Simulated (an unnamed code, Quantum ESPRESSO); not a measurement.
## AlP (001), zinc blende: a film clamped to its substrate

A thin film takes the in-plane lattice of its substrate and is free along the normal. How do the free axis and the stress follow the misfit? The strained cell has c along the film normal; unstrained it is a = 3.8680 Å, b = 3.8680 Å, c = 5.4702 Å, α = 90.00°, β = 90.00°, γ = 90.00°, with 4 atoms.

Calculated with the unnamed code, PBEsol, PAW files of the set soft_1, cutoff 600 eV, Fermi–Dirac smearing 0.02 eV, k-mesh 7×7×5, no spin polarisation, no spin-orbit coupling.

Relaxed positions at 0 %:

```csv
atom,x,y,z
P,0.5000,0.0000,0.7500
P,0.0000,0.5000,0.2500
Al,0.0000,0.0000,0.0000
Al,0.5000,0.5000,0.5000
```

| ε∥ (%) | a (Å) | c (Å) | ε⊥ (%) | σ (GPa, tension positive) |
| --- | --- | --- | --- | --- |
| −3 | 3.7520 | 5.6330 | 2.977 | −4.19 |
| −2 | 3.7906 | 5.5797 | 2.002 | −2.71 |
| 0 | 3.8680 | 5.4694 | −0.015 | −0.03 |
| 1 | 3.9067 | 5.4118 | −1.068 | 1.19 |
| 2 | 3.9454 | 5.3527 | −2.148 | 2.34 |
| 3 | 3.9841 | 5.2918 | −3.261 | 3.41 |

**Question.** A film of this kind shows the reflection with d = c/4 at 2θ = 67.789° (Cu Kα1, λ = 1.5406 Å). What are its in-plane strain and stress?

Least squares with y = y0 + y1 ε + y2 ε² (ε in %) gives ε⊥ = −0.016 + (−1.0390) ε + (−0.0141) ε² and σ = −0.03 + (1.265) ε + (−0.040) ε² GPa. The linear terms put the ratio of free to applied strain at −1.039 and the biaxial modulus at 127 GPa.

Bragg's law gives c = 4λ/(2 sin θ) = 5.5252 Å, so ε⊥ = 1.005 %. Solving the quadratic for the root near zero gives ε∥ = −1.00 % and σ = −1.33 GPa. The run was made at −1 % and its stress is −1.33 GPa.

For a cubic crystal strained in (001), ε⊥/ε∥ = −R with R = 2C12/C11, the modulus is C11 + C12 − 2C12²/C11 = C11(1 + R/2 − R²/2), so C11 = 129 GPa and C12 = 67 GPa.

The negative ε² term means that the crystal stiffens in compression and softens in tension.

The same fit over all rows at other levels or in other programs gives the strain ratio = −1.033 with PBEsol (Quantum ESPRESSO, GBRV).

Measured cost of this study's runs, whether or not they are used above (PBEsol, AlP), on shared hosts:

| program | run | atoms | k-mesh | cutoff | hardware | runs | wall time |
| --- | --- | --- | --- | --- | --- | --- | --- |
| unnamed code | cell relaxation | 2 | 9×9×9 | 600 eV | 4 threads of Arm Neoverse V1 | 1 | 2.6 s |
| unnamed code | cell relaxation and bands | 4 | 7×7×5 | 600 eV | 4 threads of Arm Neoverse V1 | 7 | 7.5 to 9 s each |

[Logs are printed without paths, hosts, clocks, repeated set-up lines and the standing remarks that a program may print on its own settings, such as how far it seeks lower states.]

[This study's Quantum ESPRESSO runs used version 7.5.]
